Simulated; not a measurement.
# W(110) / 4.5 Å / 2 layers Ta(110) / 5.5 Å / W(110): current against voltage

How does W(110) / 4.5 Å / 2 layers Ta(110) / 5.5 Å / W(110) conduct as the bias rises, and where does the voltage fall?

Calculated with an electronic-structure code; plane-wave DFT, PBE, PAW files; density and current solved under bias between two reservoirs (Landauer), atoms on ideal sites.

## 1. The starting structure

The cell holds 24 atoms: 22 W and 2 Ta. Its edges and angles: a = 2.741 Å, b = 2.741 Å, c = 71.300 Å, α = 90.0°, β = 90.0°, γ = 109.5°. It derives from W and Ta. Regions: left lead, 11 atoms (11 W); right lead, 11 atoms (11 W); film, 2 atoms (2 Ta). Vacuum lies along c.

## 2. With a voltage probe of 25 meV

The density is solved on a 7×7 mesh with one point along the slab's normal, since vacuum closes the cell; the transmission takes a finer 14×14 mesh, because tunnelling weighs small parts of the zone. The current is taken at 300 K, and the energy step of 0.036 eV resolves that Fermi function; the density is filled with the wider smearing of 0.1 eV, which the coarser mesh needs. The outer part of each lead acts as a reservoir. The middle film gets a voltage probe: a level width of 0.025 eV and a Fermi level of its own, at which no net current enters it.

input.yaml reads:

```yaml
crystal:
  lattice:
    - [1.5824, -2.2378515411, 0.0]
    - [1.5824, 2.2378515411, 0.0]
    - [0.0, 0.0, 71.3000205846]
  atoms:
    - { symbol: W, position: [0.0, 0.0, 0.0981766897] }
    - { symbol: W, position: [0.5, 0.5, 0.1295630978] }
    - { symbol: W, position: [0.0, 0.0, 0.1609495059] }
    - { symbol: W, position: [0.5, 0.5, 0.1923359139] }
    - { symbol: W, position: [0.0, 0.0, 0.223722322] }
    - { symbol: W, position: [0.5, 0.5, 0.2551087301] }
    - { symbol: W, position: [0.0, 0.0, 0.2864951381] }
    - { symbol: W, position: [0.5, 0.5, 0.3178815462] }
    - { symbol: W, position: [0.0, 0.0, 0.3492679543] }
    - { symbol: W, position: [0.5, 0.5, 0.3806543623] }
    - { symbol: W, position: [0.0, 0.0, 0.4120407704] }
    - { symbol: Ta, position: [0.5, 0.5, 0.4751543567] }
    - { symbol: Ta, position: [0.0, 0.0, 0.5108204019] }
    - { symbol: W, position: [0.0, 0.0, 0.5879592296] }
    - { symbol: W, position: [0.5, 0.5, 0.6193456377] }
    - { symbol: W, position: [0.0, 0.0, 0.6507320457] }
    - { symbol: W, position: [0.5, 0.5, 0.6821184538] }
    - { symbol: W, position: [0.0, 0.0, 0.7135048619] }
    - { symbol: W, position: [0.5, 0.5, 0.7448912699] }
    - { symbol: W, position: [0.0, 0.0, 0.776277678] }
    - { symbol: W, position: [0.5, 0.5, 0.8076640861] }
    - { symbol: W, position: [0.0, 0.0, 0.8390504941] }
    - { symbol: W, position: [0.5, 0.5, 0.8704369022] }
    - { symbol: W, position: [0.0, 0.0, 0.9018233103] }
kpoints:
  mp_grid: { grid: [7, 7, 1] }
hamiltonian:
  xc: pbe
scf:
  occupations: { method: fermi_dirac, width: 0.1 }
  max_iter: 80
output:
  current_voltage:
    leads: [[4, 6], [17, 19]]
    bias: [0.5]
    kmesh: [14, 14]
    de: 0.036
    electrode_ends: [10, 13]
    voltage_probe: { sites: [11, 12], broadening: 0.025 }
  write_potential: true
  write_density: true
  volumetric_format: npy
```

Launch:

```console
dft run input.yaml --threads 4 --pin off --max-ram 15360MiB --backend cpu --events-out ev --progress --plain --runs-dir out
```

Numbers of over 12 decimals in the logs are rounded to 6 here.

What it wrote:

```text
Engine: dft, aarch64-unknown-linux-gnu
Pseudopotentials: kind: paw
Pseudopotential: W, paw, valence charge 14, recommended cutoff 420 eV (normal), W.paw
Pseudopotential: Ta, paw, valence charge 13, recommended cutoff 420 eV (normal), Ta.paw
Functional definition: PBE
  parameter kappa = 0.804
  parameter beta = 0.066725
  exchange = pbe_x(kappa = kappa, mu = beta*pi^2/3)
  correlation = pbe_c(beta = beta)
Crystal: 24 atoms, lattice volume = 504.972 Å³
Basis set: ecut = 420 eV, 10021 PW (Γ)
Bands: 201, of which v1, the nominal top of the filled ones, is band 167 counted from 1 (166 counted from 0)
Symmetry: 4 space group operations
Space group: Cmm2 (ITA 35), of the structure as read, at distance tolerance 8.0e-5 Å
k-points: 16 of 49
Non-local potential: W, projectors of the file, l = 0: 3, l = 1: 2, l = 2: 2, l = 3: 1
Non-local potential: Ta, projectors of the file, l = 0: 3, l = 1: 2, l = 2: 2, l = 3: 1
PAW form: soft (Blöchl's): semilocal exchange-correlation on the pseudo side does not see the compensation charge
PAW one-centre angular grid: W, 590 points (default); XC on 64 Gauss nodes
PAW one-centre angular grid: Ta, 590 points (default); XC on 64 Gauss nodes
Initial density: superposition of atomic densities (neutral atoms: chi_scale 0, normalization atom), corrected by the library's trained network
Initial wavefunctions: pseudopotential atomic-orbital guess
Functional: x = pbe(κ = 0.804, μ = 0.219515), c = pbe(β = 0.066725)
SCF iter   1: F=—  HF=-248322.809434 eV  |F-HF|=—  |Δ(HF+E_count)|=         —  Δρ=9.01e-3  dr2=8.51e1  ethr=1.77e-3  ⟨swp⟩=7.3  Hψ=14319  notcnv=0
preconditioner: auto → LDOS  [metal: Δε(μ)=0.016 eV  Ē_g=4.895 eV  σ=0.100 eV  W_gap=0.04  n_scr=124 (ndim 8)  ℏωp=19.7 eV  f_vac=0.184  D(μ)=16.35/eV (n_scr^D=54)  β→1.0]
SCF iter   2: F=—  HF=-248322.540958 eV  |F-HF|=—  |Δ(HF+E_count)|=   2.68e-1  Δρ=2.44e-3  dr2=2.76e-1  ethr=1.77e-3  ⟨swp⟩=1.9  Hψ=3792  notcnv=0  defer=5
SCF iter   3: F=—  HF=-248322.526858 eV  |F-HF|=—  |Δ(HF+E_count)|=   1.41e-2  Δρ=8.20e-4  dr2=1.49e-2  ethr=8.25e-5  ⟨swp⟩=2.2  Hψ=4433  notcnv=0  defer=16
SCF iter   4: F=—  HF=-248322.525387 eV  |F-HF|=—  |Δ(HF+E_count)|=   1.47e-3  Δρ=2.09e-4  dr2=8.85e-4  ethr=4.47e-6  ⟨swp⟩=2.9  Hψ=5089  notcnv=0  defer=15
SCF iter   5: F=—  HF=-248322.525285 eV  |F-HF|=—  |Δ(HF+E_count)|=   1.02e-4  Δρ=6.38e-5  dr2=7.24e-5  ethr=2.65e-7  ⟨swp⟩=3.0  Hψ=5481  notcnv=0  defer=15
SCF iter   6: F=—  HF=-248322.525720 eV  |F-HF|=—  |Δ(HF+E_count)|=   4.36e-4  Δρ=2.49e-5  dr2=1.32e-5  ethr=2.17e-8  ⟨swp⟩=2.6  Hψ=4995  notcnv=0  defer=10
SCF iter   7: F=—  HF=-248322.525723 eV  |F-HF|=—  |Δ(HF+E_count)|=   2.35e-6  Δρ=1.01e-5  dr2=1.76e-6  ethr=3.96e-9  ⟨swp⟩=2.7  Hψ=4668  notcnv=0  defer=10
SCF iter   8: F=—  HF=-248322.525723 eV  |F-HF|=—  |Δ(HF+E_count)|=   3.73e-7  Δρ=2.71e-6  dr2=1.61e-7  ethr=5.27e-10  ⟨swp⟩=3.1  Hψ=5394  notcnv=0  defer=10
SCF iter   9: F=-248322.525723 eV  HF=-248322.525723 eV  |F-HF|=2.97e-9  |Δ(HF+E_count)|=   3.87e-9  Δρ=9.85e-7  dr2=9.38e-9  ethr=2.99e-11  ⟨swp⟩=10.9  Hψ=9551  notcnv=0
SCF 1 converged in 9 iterations: F = -248322.525723 eV  dr2 = 9.38e-9
  greatest PAW one-centre occupation: 1.000 electrons in one spin orbital (limit 2), on the W atom at site 0 (counted from 0), in its partial waves of l = 0
bias +0 V, iteration  1: dr2 1.11e-2 eV, mean Fermi level 15.9190 eV
bias +0 V, iteration  2: dr2 6.30e-4 eV, mean Fermi level 15.9207 eV
bias +0 V, iteration  3: dr2 1.23e-4 eV, mean Fermi level 15.9208 eV
bias +0 V, iteration  4: dr2 2.97e-6 eV, mean Fermi level 15.9210 eV
bias +0 V, iteration  5: dr2 3.23e-7 eV, mean Fermi level 15.9211 eV
bias +0 V, iteration  6: dr2 2.95e-8 eV, mean Fermi level 15.9212 eV
transmission: 297 of 2964 steps passed
transmission: 593 of 2964 steps passed
[...]
transmission: 2964 of 2964 steps passed
bias +0.5 V, iteration  1: dr2 3.12e2 eV, mean Fermi level 15.9050 eV
bias +0.5 V, iteration  2: dr2 3.55e1 eV, mean Fermi level 15.9200 eV
bias +0.5 V, iteration  3: dr2 3.95e0 eV, mean Fermi level 15.9219 eV
bias +0.5 V, iteration  4: dr2 3.76e-2 eV, mean Fermi level 15.9219 eV
bias +0.5 V, iteration  5: dr2 8.80e-4 eV, mean Fermi level 15.9220 eV
bias +0.5 V, iteration  6: dr2 5.72e-5 eV, mean Fermi level 15.9220 eV
bias +0.5 V, iteration  7: dr2 5.20e-6 eV, mean Fermi level 15.9220 eV
bias +0.5 V, iteration  8: dr2 7.95e-7 eV, mean Fermi level 15.9220 eV
bias +0.5 V, iteration  9: dr2 3.45e-8 eV, mean Fermi level 15.9220 eV
transmission: 297 of 2964 steps passed
transmission: 593 of 2964 steps passed
[...]
transmission: 2964 of 2964 steps passed
bias +0.5 V, iteration  1: dr2 2.84e-2 eV, mean Fermi level 15.9235 eV
bias +0.5 V, iteration  2: dr2 1.95e-3 eV, mean Fermi level 15.9234 eV
bias +0.5 V, iteration  3: dr2 3.33e-5 eV, mean Fermi level 15.9233 eV
bias +0.5 V, iteration  4: dr2 1.18e-6 eV, mean Fermi level 15.9233 eV
bias +0.5 V, iteration  5: dr2 2.02e-7 eV, mean Fermi level 15.9233 eV
bias +0.5 V, iteration  6: dr2 8.13e-9 eV, mean Fermi level 15.9233 eV
transmission: 297 of 2964 steps passed
transmission: 593 of 2964 steps passed
[...]
transmission: 2964 of 2964 steps passed
bias +0.5 V, iteration  1: dr2 6.54e-3 eV, mean Fermi level 15.9226 eV
bias +0.5 V, iteration  2: dr2 2.37e-4 eV, mean Fermi level 15.9226 eV
bias +0.5 V, iteration  3: dr2 3.71e-6 eV, mean Fermi level 15.9226 eV
bias +0.5 V, iteration  4: dr2 2.03e-7 eV, mean Fermi level 15.9227 eV
bias +0.5 V, iteration  5: dr2 3.46e-8 eV, mean Fermi level 15.9227 eV
transmission: 297 of 2964 steps passed
transmission: 593 of 2964 steps passed
[...]
transmission: 2964 of 2964 steps passed
WARN: The output density's exchange-correlation potential varies sharply where the density is thin. Do not read a vacuum level from v_tot or v_xc, or from such a field of the output density. On a cell that repeats whose density bears no net charge and no dipole along the vacuum's axis use v_es (v_loc + v_h of the components); under efield.dipole_correction with no amplitude use v_es + v_field, which holds any externa [...]
SCF converged after 9 iterations
Free energy (F): -248322.525723 eV
Harris-Foulkes:  -248322.525723 eV  (|F-HF|=2.97e-9)
Internal energy: -248321.990642 eV  (E = F + TS)
E sigma→0 (E₀):  -248322.258183 eV
Entropy (-TS):   -0.535081 eV (-22.295 meV/atom)
Fermi energy:    15.918282 eV
--- Per-component energies (eV) ---
  E_band       = -4128.346209
  E_kinetic    = 10617.927746
  E_local      = -340913.249817  (includes V_loc(G=0)·N_el)
  E_nonlocal   = 44.069331
  E_hartree    = 167373.057160
  E_xc         = -6300.193352
  E_vxc        = -5648.985707  (∫ρ·V_xc dr)
  E_paw        = -205167.398990  (= ΣΔE_a)
  E_vpaw       = -2974.208820  (= ΣTr[D̂ρ^β])
  E_aug_tail   = -0.000965  (compensation charges beyond the density's cutoff)
  E_ewald      = 126023.798244
  E_smearing   = -0.535081  (= −TS)
  E_closure    = 0.000000  (closes the sum)
  Σ components = -248322.525723   (vs F -248322.525723, Δ=0.00e0)
--- Band table (eV; the first three rows and the last of 16) ---
  k-point 0: bands = [... 163 lower, 14.9869, 14.9889, 15.1610, 15.2857, 15.3516, 15.4264, 15.4292, 15.5779, ... 30 higher]
  k-point 1: bands = [... 163 lower, 15.1074, 15.1572, 15.1954, 15.2006, 15.2821, 15.4542, 15.4601, 15.5761, ... 30 higher]
  k-point 2: bands = [... 163 lower, 14.5924, 14.5928, 14.7923, 15.3373, 15.5621, 16.9888, 17.0264, 17.0495, ... 30 higher]
  k-point 15: bands = [... 163 lower, 16.6108, 16.6251, 16.7837, 16.7867, 16.8887, 16.8992, 17.2801, 17.2841, ... 30 higher]
--- Current–voltage curve ---
  leads      : [4, 6] from 7.00 to 29.38 and [17, 19] from 41.92 to 64.30 Å, reservoirs outside 21.24 and 50.06
  electrodes : end at 29.38 and 41.92 Å
  density    : 355 bands, filled at a thermal energy of 1.000e-1 eV; current at 300 K
  bias (V)   current (A)   every other point   every other energy   edges, levels   drop (V)   electrons moved   misfit (meV)   iterations
        +0      0.0000e0            0.0000e0             0.0000e0        0.0000e0     +0.000            0.00e0           43.6   6
      +0.5     2.3295e-6           3.5071e-6            2.3304e-6       3.1211e-8     +0.464           1.83e-3           42.4   20
  At 0 V the conductance is 5.4550e-6 S, 7.7023e13 S/m².
```

Elapsed: 19 min, on 4 threads of Arm Neoverse V2, shared host; peak memory 5.1 GiB.

In the SCF lines HF is the Harris–Foulkes energy and dr2 the Hartree energy of the density residual, in eV; the loop may stop once dr2 is under the threshold and the program's other checks hold. Hψ counts applications of the Hamiltonian.

Numbers from this step:

```yaml
free_energy: -248322.5257 eV
energy_at_zero_smearing: -248322.2582 eV
fermi_energy: 15.92 eV
conductance_at_0_v: 7.70e13 S/m²
conductance_at_0_v_per_cell: 0.07040 G₀
current_at_0p5_v: 2.33e-6 A
voltage_drop_at_0p5_v: 0.4644 V
cell_area: 7.082 Å²
i_v_at_the_lowest_positive_bias_per_cell: 0.06013 G₀
```

Cell area 7.082 Å². The current through one cell, I by bias:

```
bias (V)  current through one cell, I (μA)
   0.000                                 0
   0.500                              2.33
```

Curves for up to five of the biases; the window between the two Fermi levels is ±V/2. Table of transmission per spin, zone mean by energy, zero at the mean Fermi level; read off at these points:

```csv
energy (eV),0 V,0.5 V
-0.540,-,0.0380
-0.504,-,0.0353
-0.432,-,0.0275
-0.396,-,0.0269
-0.324,-,0.0247
-0.288,0.0730,0.0378
-0.216,0.0629,0.0538
-0.180,0.0624,0.0537
-0.144,0.0581,0.0561
-0.072,0.0522,0.0519
-0.036,0.0542,0.0481
0.000,0.0572,0.0466
0.036,0.0535,0.0460
0.072,0.0521,0.0383
0.108,0.0564,0.0355
0.144,0.0561,0.0291
0.180,0.0540,0.0282
0.216,0.0462,0.0277
0.288,0.0448,0.0345
0.324,-,0.0391
0.396,-,0.0417
0.432,-,0.0389
0.504,-,0.0298
0.540,-,0.0339
```

Open channels of the leads at 0 V, zone mean against energy, zero at the Fermi level:

```
energy (eV)  channels left  channels right
     -0.288          0.816           0.816
     -0.252          0.816           0.816
     -0.216          0.806           0.806
     -0.180          0.816           0.816
     -0.144          0.827           0.827
     -0.108          0.827           0.827
     -0.072          0.806           0.806
     -0.036          0.816           0.816
      0.000          0.857           0.878
      0.036          0.918           0.918
      0.072          0.918           0.918
      0.108          0.949           0.944
      0.144           1.05            1.05
      0.180           1.05            1.05
      0.216          0.969           0.969
      0.252          0.908           0.908
      0.288          0.908           0.908
```

The Hartree potential energy less that at 0 V, planar mean, 0.5 V by z:

| z (Å) | Hartree potential energy less that at 0 V, planar mean, 0.5 V (eV) |
| --- | --- |
| 0.0 | 5.1e-4 |
| 2.5 | 0.125 |
| 5.0 | 0.239 |
| 7.5 | 0.251 |
| 10.0 | 0.252 |
| 12.5 | 0.250 |
| 15.0 | 0.246 |
| 17.5 | 0.240 |
| 20.0 | 0.237 |
| 22.5 | 0.230 |
| 25.0 | 0.230 |
| 27.5 | 0.209 |
| 30.0 | 0.197 |
| 32.5 | 0.0727 |
| 35.0 | 0.0125 |
| 37.5 | -0.0133 |
| 40.0 | -0.138 |
| 42.5 | -0.217 |
| 45.0 | -0.222 |
| 47.5 | -0.228 |
| 50.0 | -0.230 |
| 52.5 | -0.233 |
| 55.0 | -0.241 |
| 57.5 | -0.246 |
| 60.0 | -0.248 |
| 62.5 | -0.249 |
| 65.0 | -0.249 |
| 67.5 | -0.187 |
| 70.0 | -0.0643 |

The biased cycles converged, and the potential of a lead differs from one period to the next by at most 44 meV, within some hundredths of an eV as wanted.

By hand: at 0.5 V the transmission averages 0.0438 per spin between −V/2 and V/2, so I ≈ G0 T V = 7.748×10⁻⁵ S × 0.0438 × 0.5 V = 1.7e-6 A, against 2.3e-6 A from the program's sum. The listed transmission is the coherent part alone; the rest of the current passes by way of the voltage probe.

(Part 1 of 2 ends here.)

[Logs are printed without paths, hosts, clocks, repeated set-up lines and the standing remarks that a program may print on its own settings, such as how far it seeks lower states.]

[Hosts, paths, dates, database ids (printed as entryN), source tags and the programs' standing remarks are cut or masked in the printed files.]
